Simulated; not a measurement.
# Stack of 1T-MgBr2 under 1T-SnSe2, upper layer turned by 180° in a perpendicular field, part 2 of 2

Wanted: the out-of-plane response of the stack of 1T-MgBr2 under 1T-SnSe2, upper layer turned by 180°. A positive field points along +c.

Plane-wave DFT, PBE-D3(BJ), built-in PAW.

So far. Step 2 (Relaxation): The lattice constant a goes from 3.875 to 3.824 Å.

## 3. Single point, field 0, start network

A sawtooth potential applies the field, turning back in the middle of the vacuum. With the dipole correction the typed value is the field outside the slab. The induced dipole is small, so the SCF threshold is tight.

The cell differs from the one that the last finished run ended in (c 46.437 → 27.426 Å).

input.yaml

```yaml
crystal:
  lattice:
    - [3.82361719, 0.0, 0.0]
    - [-1.911808595, 3.3113496209, 0.0]
    - [0.0, 0.0, 27.4262091183]
  atoms:
    - { symbol: Br, position: [0.6666666667, 0.3333333333, 0.3281532625] }
    - { symbol: Mg, position: [0.0, 0.0, 0.3834238268] }
    - { symbol: Br, position: [0.3333333333, 0.6666666667, 0.4384922327] }
    - { symbol: Se, position: [0.6666666667, 0.3333333333, 0.5552527278] }
    - { symbol: Sn, position: [0.3333333333, 0.6666666667, 0.6135225933] }
    - { symbol: Se, position: [0.0, 0.0, 0.6718467375] }
kpoints:
  mp_grid: { grid: [12, 12, 1] }
  band_path:
    path: [[0, 0, 0], [0.5, 0, 0], [0.33333333, 0.33333333, 0], [0, 0, 0]]
    npoints: 16
hamiltonian:
  xc: pbe
  dispersion: d3bj
scf:
  occupations: { method: fermi_dirac, width: 0.02585 }
  convergence: { dr2_threshold: 1.0e-10 }
efield:
  axis: 3
  dipole_correction: true
  ramp_position: 0.97
  ramp_width: 0.06
  amplitude: 0
output:
  dos: { projected: true, e_range: [-6, 5] }
  write_potential: true
  write_density: true
  volumetric_format: npy
  elf: true
```

The run is started by

```bash
$ dft run input.yaml --threads 4 --pin off --max-ram 6144MiB --backend cpu --events-out ev --progress --plain --runs-dir out
```

Numbers of over 12 decimals in the logs are rounded to 6 here.

The log of the run:

```text
[...]
Crystal: 6 atoms, lattice volume = 347.252 Å³
Basis set: ecut = 420 eV, 6775 PW (Γ)
Bands: 42, of which v1, the nominal top of the filled ones, is band 35 counted from 1 (34 counted from 0)
Symmetry: 6 space group operations
[...]
k-points: 19 of 144 (time reversal used)
[...]
SCF iter   1: F=—  HF=-24459.590243 eV  |F-HF|=—  |Δ(HF+E_count)|=         —  Δρ=8.25e-4  dr2=1.36e-2  ethr=1.77e-3  p=-0.034 e·Å  D=-1.79e-2 V/Å  ΔV_dip=0.49 eV  dr2_dipole=7.62e-4  V_vac-E_F(+/−)=5.53/5.04 eV  ⟨swp⟩=11.6  Hψ=4067  notcnv=0  defer=2
efield: sawtooth ramp at fractional position 0.9700 (set: `efield.ramp_position`, or a place that a band, a saddle search or an elastic batch's reference lends), width 0.0600; the density the first Hamiltonian is built on has a dipole p = -0.034 e·Å; the dipole correction subtracts the counter field D = -1.79e-2 V/Å, which shifts the + side's vacuum level by +0.49 eV against the − side's; the planar-averaged density in the ramp window peaks in size at 7.4e-6 e/Å³
[...]
SCF iter   2: F=—  HF=-24459.589135 eV  |F-HF|=—  |Δ(HF+E_count)|=   1.11e-3  Δρ=6.01e-4  dr2=4.57e-3  ethr=1.94e-5  p=-0.020 e·Å  D=-1.06e-2 V/Å  ΔV_dip=0.29 eV  dr2_dipole=9.51e-4  V_vac-E_F(+/−)=5.62/5.33 eV  ⟨swp⟩=3.3  Hψ=1519  notcnv=0  defer=36
[...]
SCF iter  11: F=-24459.588716 eV  HF=-24459.588716 eV  |F-HF|=9.46e-11  |Δ(HF+E_count)|=  1.82e-10  Δρ=4.22e-8  dr2=7.70e-12  ethr=1.00e-12  p=-0.008 e·Å  D=-4.15e-3 V/Å  ΔV_dip=0.11 eV  dr2_dipole=3.55e-15  V_vac-E_F(+/−)=5.58/5.47 eV  ⟨swp⟩=12.1  Hψ=2219  notcnv=0
SCF 1 converged in 11 iterations: F = -24459.588716 eV  dr2 = 7.70e-12
[...]
NSCF: frozen V_eff on 49 k-points
efield: sawtooth ramp at fractional position 0.9700 (kept from the solve that this one continues, or follows in the run), width 0.0600; the density the first Hamiltonian is built on has a dipole p = -0.008 e·Å; the dipole correction subtracts the counter field D = -4.15e-3 V/Å, which shifts the + side's vacuum level by +0.11 eV against the − side's; the planar-averaged density in the ramp window peaks in size at 5.1e-6 e/Å³
[...]
SCF converged after 11 iterations
Free energy (F): -24459.588716 eV
[...]
Internal energy: -24459.588716 eV  (E = F + TS)
E sigma→0 (E₀):  -24459.588716 eV
Entropy (-TS):   -0.000000 eV (-0.000 meV/atom)
Fermi energy:    -0.135896 eV
Dipole field:    D = -0.004146 V/Å  (p = -0.007957 e·Å, saw-weighted, corrected)
Work function:   Φ+ = 5.5803 eV   Φ− = 5.4666 eV
Levels:          The Fermi level and band energies are counted from a zero that moves with the ramp; work functions are not
[...]
--- Band table (eV; the first three rows and the last of 19) ---
  k-point 0: bands = [... 31 lower, -0.9944, -0.9944, -0.6074, -0.6074, 1.1273, 2.5793, 3.0715, 4.0907, ... 3 higher]
  k-point 1: bands = [... 31 lower, -1.4759, -1.2264, -0.9602, -0.5445, 1.4942, 3.0161, 3.2994, 3.9855, ... 3 higher]
  k-point 2: bands = [... 31 lower, -1.7731, -1.6502, -1.3460, -0.5479, 1.7215, 3.3360, 3.8504, 4.4692, ... 3 higher]
  k-point 18: bands = [... 31 lower, -2.6945, -2.6918, -1.4210, -1.4111, 1.2804, 4.1877, 4.5990, 4.8386, ... 3 higher]
```

Run time: 30 s. Hardware: 4 threads of AMD EPYC (Zen 3), shared host; peak memory 0.98 GiB; 1.9 min of CPU time.

This step gave:

```
dipole along the normal            : -0.007957 e·Å
gap along the path                 : 0.7696 eV
smallest direct gap along the path : 1.121 eV
step between the vacuum levels     : 0.1137 eV
ionisation energy, upper face      : 5.976 eV
electron affinity, upper face      : 5.206 eV
ionisation energy, lower face      : 5.862 eV
gap, the smaller of path and mesh  : 0.7696 eV
```

Running mean over a fixed 2.7 Å (it still follows the layers) of the planar mean; the ramp of the sawtooth is left out. Electron's electrostatic potential energy less the Fermi level against z:

```tsv
z (Å)	electron's electrostatic potential energy less the Fermi level (eV)
3.5	5.47
4.0	5.47
4.5	5.47
5.0	5.47
5.5	5.46
6.0	5.44
6.5	5.33
7.0	4.80
7.5	2.85
8.0	0.260
8.5	-1.56
9.0	-3.31
9.5	-5.26
10.0	-5.61
10.5	-5.31
11.0	-5.60
11.5	-5.37
12.0	-3.48
12.5	-1.75
13.0	-0.250
13.5	1.33
14.0	1.95
14.5	0.925
15.0	-0.684
15.5	-1.89
16.0	-2.65
16.5	-3.11
17.0	-3.18
17.5	-2.80
18.0	-2.14
18.5	-1.07
19.0	0.571
19.5	2.27
20.0	3.75
20.5	4.95
21.0	5.44
21.5	5.55
22.0	5.57
22.5	5.58
23.0	5.58
23.5	5.58
24.0	5.58
```

The density of states has structure finer than the step of the table below, so its rows give means over 0.25 eV, whole bins alone (the curve runs from -6 to 2.35 eV). Peaks (eV: height): -4.650: 12.8, -4.400: 10.2, -4.290: 7.89, -3.330: 9.43, -2.660: 10.1, -2.420: 13.1, -1.120: 16.4.

The density of states by energy, zero at the Fermi level of the run, which the smearing sets inside the gap; means over each step:

```tsv
energy (eV)	density of states (states/eV a cell)
-5.50	0
-5.25	0.720
-5.00	2.74
-4.75	5.76
-4.50	5.20
-4.25	3.85
-4.00	2.48
-3.75	2.88
-3.50	4.35
-3.25	6.35
-3.00	5.67
-2.75	8.37
-2.50	8.93
-2.25	8.71
-2.00	3.01
-1.75	1.40
-1.50	3.34
-1.25	4.90
-1.00	4.88
-0.75	4.08
-0.50	1.45
-0.25	0
0.00	0
0.25	0.00125
0.50	0.491
0.75	0.814
1.00	0.960
1.25	1.52
1.50	2.15
1.75	1.70
2.00	0.159
```

Projected DOS per atom over height of the atomic layer and energy from the Fermi level. Layers: Br Mg Br Se Sn Se from below.

Values in states/eV, 22 rows by 6 columns, each cell a mean:
```
0.00 0.00 0.00 0.00 0.00 0.00
0.00 0.00 0.00 0.40 0.47 0.40
0.00 0.00 0.00 0.67 0.73 0.67
0.00 0.00 0.00 0.31 0.36 0.31
0.00 0.00 0.00 0.22 0.25 0.22
0.00 0.00 0.00 0.02 0.02 0.02
0.00 0.00 0.00 0.00 0.00 0.00
0.00 0.00 0.01 0.64 0.02 0.69
0.01 0.00 0.06 2.01 0.09 1.97
0.04 0.00 0.13 2.27 0.17 2.17
0.06 0.00 0.09 0.88 0.22 0.93
1.16 0.00 1.01 0.45 0.26 0.56
3.91 0.01 3.64 0.69 0.45 0.80
2.25 0.01 2.07 1.20 0.78 1.25
1.99 0.02 1.98 0.68 0.50 0.66
1.30 0.02 1.29 0.57 0.46 0.54
0.66 0.02 0.72 0.44 0.36 0.40
1.13 0.01 1.21 0.61 0.57 0.54
1.64 0.46 1.76 0.43 0.43 0.38
0.87 0.48 1.00 0.02 0.01 0.00
0.01 0.01 0.02 0.00 0.00 0.00
0.00 0.00 0.00 0.00 0.00 0.00
```
Columns: height of the atomic layer (Å) from 9 to 18.4 (not evenly spaced); rows upwards: energy from the Fermi level (eV) from -5.96 to 2.32.

The electronic bands at the labelled points (eV, zero at the Fermi level of the run, which the smearing sets inside the gap):

```tsv
point	band 32	band 33	band 34	band 35	band 36	band 37	band 38	band 39
Γ	-0.86	-0.86	-0.47	-0.47	1.26	2.72	3.21	4.23
halfway	-2.10	-1.94	-1.16	-0.51	1.44	3.71	4.27	4.94
M	-2.51	-2.31	-1.13	-0.75	0.37	3.47	3.81	4.64
halfway	-2.63	-2.43	-1.30	-1.10	1.14	4.11	4.65	4.88
K	-2.56	-2.56	-1.29	-1.28	1.42	4.32	4.73	4.97
halfway	-2.22	-1.86	-1.32	-0.85	1.77	4.30	4.57	4.72
Γ	-0.86	-0.86	-0.47	-0.47	1.26	2.72	3.21	4.23
```

Valence density in the ca plane at fractional y = 0.000, with atoms of Mg and Se within 0.2 Å of it. It is the smooth field of the valence electrons, not physical close to the nuclei.

Values in e/Å³, 6 rows by 16 columns, each cell a mean:
```
 0  0  0  0  3  4  0  0  0  0  0  0  4  6  0  0
 0  0  0  0  0  0  0  0  0  0  0  0  0  0  0  0
 0  0  0  0  0  0  0  0  0  0  0  0  0  0  0  0
 0  0  0  0  0  0  0  0  0  0  0  0  0  0  0  0
 0  0  0  0  0  0  0  0  0  0  0  0  1  1  0  0
 0  0  0  0  5  8  0  0  0  0  0  0  8 10  0  0
```
Columns run along c (16.0 Å, from fractional 0.21 to 0.79 of the cell), rows up along a (3.8 Å). Atoms in or near the plane, at fractional coordinates: Mg at (0.38, 0.00), Se at (0.67, 0.00).

ELF in the ca plane at fractional y = 0.000, with atoms of Mg and Se within 0.2 Å of it. It is the smooth field of the valence electrons, not physical close to the nuclei.

Ten even steps from '0' (0.00) to '9' (0.87), each cell a mean:
```
00000000000034430000000000000002686359997520
00000001123102201321000001111112588889986310
00000124567520025765300034554322468888864100
00001257888741147888510157777532234544310000
00001368899841158998620268888532222100000000
00001357898841158898620268887532233221100000
00000135788731147887410146766432356777642000
00000012345300003543100013332212578899975310
00000000011024420110000000000002688679997420
00000000000043340000000000000002685238998521
```
Columns run along c (16.0 Å, from fractional 0.21 to 0.79 of the cell), rows up along a (3.8 Å). Atoms in or near the plane, at fractional coordinates: Mg at (0.38, 0.00), Se at (0.67, 0.00).

Electrostatic potential energy in the ca plane at fractional y = 0.000, with atoms of Mg and Se within 0.2 Å of it. With pseudopotentials it is smooth inside the atoms' cores, unlike the true potential.

Values in eV, 6 rows by 16 columns, each cell a mean:
```
  5   5   5   5   5   5   5   1 -12 -11   2   5   5   4   3  -1
  5   5   5   5   5   5   4   2  -3  -3   2   4   4   2   1  -1
  5   5   5   5   5   5   3  -1   2   1  -1   4   4  -1  -3  -6
  5   5   5   5   5   5   4   0   1   1   0   4   4   0  -2  -4
  5   5   5   5   5   5   5   2  -6  -6   2   5   5   3   2   0
  5   5   5   5   5   5   5   1 -13 -12   1   5   5   4   3  -1
```
Columns run along c (16.0 Å, from fractional 0.06 to 0.65 of the cell; values clipped at the 3rd and 97th percentile), rows up along a (3.8 Å). Atoms in or near the plane, at fractional coordinates: Mg at (0.38, 0.00).

The gap is 0.77 eV, with the valence edge 5.98 eV and the conduction edge 5.21 eV under the upper vacuum level.

## 4. Single point, field 0.1 V/Å

input.yaml: that of step 3 with these lines changed.

```diff
@@ -26,7 +26,6 @@
   dipole_correction: true
-  ramp_position: 0.97
-  ramp_width: 0.06
-  amplitude: 0
+  ramp_position: 0.9599
+  ramp_width: 0.0802
+  amplitude: 0.1
 output:
-  dos: { projected: true, e_range: [-6, 5] }
   write_potential: true
@@ -34,2 +33 @@
   volumetric_format: npy
-  elf: true
```

The log of the run:

```text
[...]
Crystal: 6 atoms, lattice volume = 347.252 Å³
Basis set: ecut = 420 eV, 6775 PW (Γ)
Bands: 42, of which v1, the nominal top of the filled ones, is band 35 counted from 1 (34 counted from 0)
Symmetry: 6 space group operations
[...]
k-points: 19 of 144 (time reversal used)
[...]
k-point 0: bands = [... 31 lower, -0.9112, -0.9112, -0.5228, -0.5228, 1.2081, 2.6539, 2.9996, 4.0264, ... 3 higher]
  k-point 1: bands = [... 31 lower, -1.4104, -1.1429, -0.8777, -0.4602, 1.5768, 3.0729, 3.2484, 4.0585, ... 3 higher]
  k-point 2: bands = [... 31 lower, -1.6889, -1.5671, -1.2770, -0.4638, 1.8058, 3.4004, 3.7912, 4.5410, ... 3 higher]
  k-point 18: bands = [... 31 lower, -2.7722, -2.7393, -1.3345, -1.3318, 1.3639, 4.1609, 4.6794, 4.8791, ... 3 higher]
[key lines of the parts left out:]
SCF converged after 12 iterations
Free energy (F): -24459.591306 eV
Fermi energy:    -0.052062 eV
Dipole field:    D = 0.031142 V/Å  (p = 0.059764 e·Å, saw-weighted, corrected)
```

Run time: 33 s. Hardware: 4 threads; peak memory 0.88 GiB.

The dipole is 0.0598 e·Å, 0.0677 e·Å from its value without field, and the gap 0.769 eV.

## 5. Atoms held, field -0.1 V/Å

input.yaml: that of step 4 with these lines changed.

```diff
@@ -28,3 +28,3 @@
   ramp_width: 0.0802
-  amplitude: 0.1
+  amplitude: -0.1
 output:
```

The log of the run:

```text
[...]
Crystal: 6 atoms, lattice volume = 347.252 Å³
Basis set: ecut = 420 eV, 6775 PW (Γ)
Bands: 42, of which v1, the nominal top of the filled ones, is band 35 counted from 1 (34 counted from 0)
Symmetry: 6 space group operations
[...]
k-points: 19 of 144 (time reversal used)
[...]
k-point 0: bands = [... 31 lower, -1.0784, -1.0784, -0.6922, -0.6922, 1.0452, 2.4996, 3.1429, 4.0114, ... 3 higher]
  k-point 1: bands = [... 31 lower, -1.5385, -1.3104, -1.0425, -0.6291, 1.4106, 2.9403, 3.3598, 3.9065, ... 3 higher]
  k-point 2: bands = [... 31 lower, -1.8577, -1.7334, -1.4121, -0.6323, 1.6367, 3.2592, 3.9090, 4.3833, ... 3 higher]
  k-point 18: bands = [... 31 lower, -2.6487, -2.6119, -1.5105, -1.4876, 1.1965, 4.1990, 4.5168, 4.8112, ... 3 higher]
[key lines of the parts left out:]
SCF converged after 12 iterations
Free energy (F): -24459.592900 eV
Fermi energy:    -0.220154 eV
Dipole field:    D = -0.039464 V/Å  (p = -0.075733 e·Å, saw-weighted, corrected)
```

The job ended after 33 s (4 threads; peak memory 0.88 GiB).

The dipole is -0.0757 e·Å, -0.0678 e·Å from its value without field, and the gap 0.770 eV.

## 6. Response, atoms held

This step: plane-wave DFT, PBE-D3(BJ), built-in PAW; response to a field along the normal, atoms held.

The dipoles give the slope, and the difference of two potentials shows where the field is screened.

This step gave:

```
equivalent conductor thickness p/(ε₀AE) : 9.682 Å
distance between the outer atoms        : 9.426 Å
```

Dipole of the cell against applied field:

```tsv
applied field (V/Å)	dipole of the cell (e·Å)
-0.1000	-0.0757
0.0000	-0.00796
0.1000	0.0598
```

Local field over the applied field, running mean. From the potentials at -0.1 and 0.1 V/Å; running mean over 2.8 Å. Local field over applied field against z:

```tsv
z (Å)	local field over applied field
4.5	0.999
5.0	0.997
5.5	0.991
6.0	0.971
6.5	0.920
7.0	0.817
7.5	0.673
8.0	0.518
8.5	0.376
9.0	0.282
9.5	0.238
10.0	0.222
10.5	0.215
11.0	0.220
11.5	0.233
12.0	0.258
12.5	0.307
13.0	0.361
13.5	0.383
14.0	0.366
14.5	0.302
15.0	0.207
15.5	0.124
16.0	0.0726
16.5	0.0463
17.0	0.0421
17.5	0.0619
18.0	0.104
18.5	0.192
19.0	0.328
19.5	0.493
20.0	0.657
20.5	0.804
21.0	0.910
21.5	0.964
22.0	0.987
22.5	0.996
23.0	0.999
```

Electrons, planar mean, per unit field. Table of induced electron density by z:

```tsv
z (Å)	induced electron density (e/Å³ per V/Å)
4.5	2.2e-6
5.0	8.1e-6
5.5	3.0e-5
6.0	9.9e-5
6.5	3.2e-4
7.0	9.0e-4
7.5	0.00224
8.0	0.00365
8.5	0.00211
9.0	6.4e-4
9.5	-6.6e-4
10.0	-0.00225
10.5	-6.6e-5
11.0	0.00219
11.5	8.3e-4
12.0	-5.6e-4
12.5	-0.00180
13.0	-0.00275
13.5	-5.3e-4
14.0	0.00207
14.5	0.00263
15.0	0.00132
15.5	7.1e-4
16.0	-5.4e-4
16.5	-7.0e-4
17.0	3.7e-4
17.5	9.3e-4
18.0	-5.8e-4
18.5	-0.00104
19.0	-0.00229
19.5	-0.00347
20.0	-0.00224
20.5	-0.00100
21.0	-3.9e-4
21.5	-1.4e-4
22.0	-4.5e-5
22.5	-1.4e-5
23.0	-4.3e-6
```

The smaller of the gaps on the path and on the k-mesh, counted as 0 under 0.03 eV. The gap stays at 0.770 eV for applied field from -0.1 to 0.1 V/Å.

By hand: between -0.1 and 0.1 V/Å the dipole changes by 0.1355 e·Å, a slope of 0.6775 e·Å²/V. A perfect conductor of thickness t has p = ε₀AEt, so t = 180.95 × 0.6775 / 12.661 = 9.68 Å (e/ε₀ = 180.95 V·Å, A in Å²).

The induced dipole is that of a conductor 9.68 Å thick.

## 7. What came out

| Quantity | Value |
| --- | --- |
| gap without field | 0.770 eV |
| ionisation energy, upper face | 5.98 eV |
| electron affinity, upper face | 5.21 eV |
| step between the vacuum levels | 0.114 eV |
| equivalent conductor thickness, atoms held | 9.68 Å |

**Reading.** The induced dipole equals that of a perfect conductor 9.68 Å thick, while the outer atoms lie 9.43 Å apart; an out-of-plane ε follows only once a thickness t is chosen, by 1 − 1/ε = 9.68 Å / t. The two faces differ: the vacuum level above lies 0.11 eV higher than the one below. The gap stays within 0.01 eV of 0.77 eV over the fields run, up to 0.1 V/Å in size. Semilocal functionals give gaps that are too small, and excitons are not included. Spin-orbit coupling is left out, which matters for the bands of elements this heavy.

[Logs are printed without paths, hosts, clocks, repeated set-up lines and the standing remarks that a program may print on its own settings, such as how far it seeks lower states.]

[Hosts, paths, dates, database ids (printed as entryN), source tags and the programs' standing remarks are cut or masked in the printed files.]

[Maps of the electrostatic potential energy from the program leave out the sawtooth potential of an applied field or a dipole correction, so their vacuum need not be flat; planar profiles and work functions include it.]
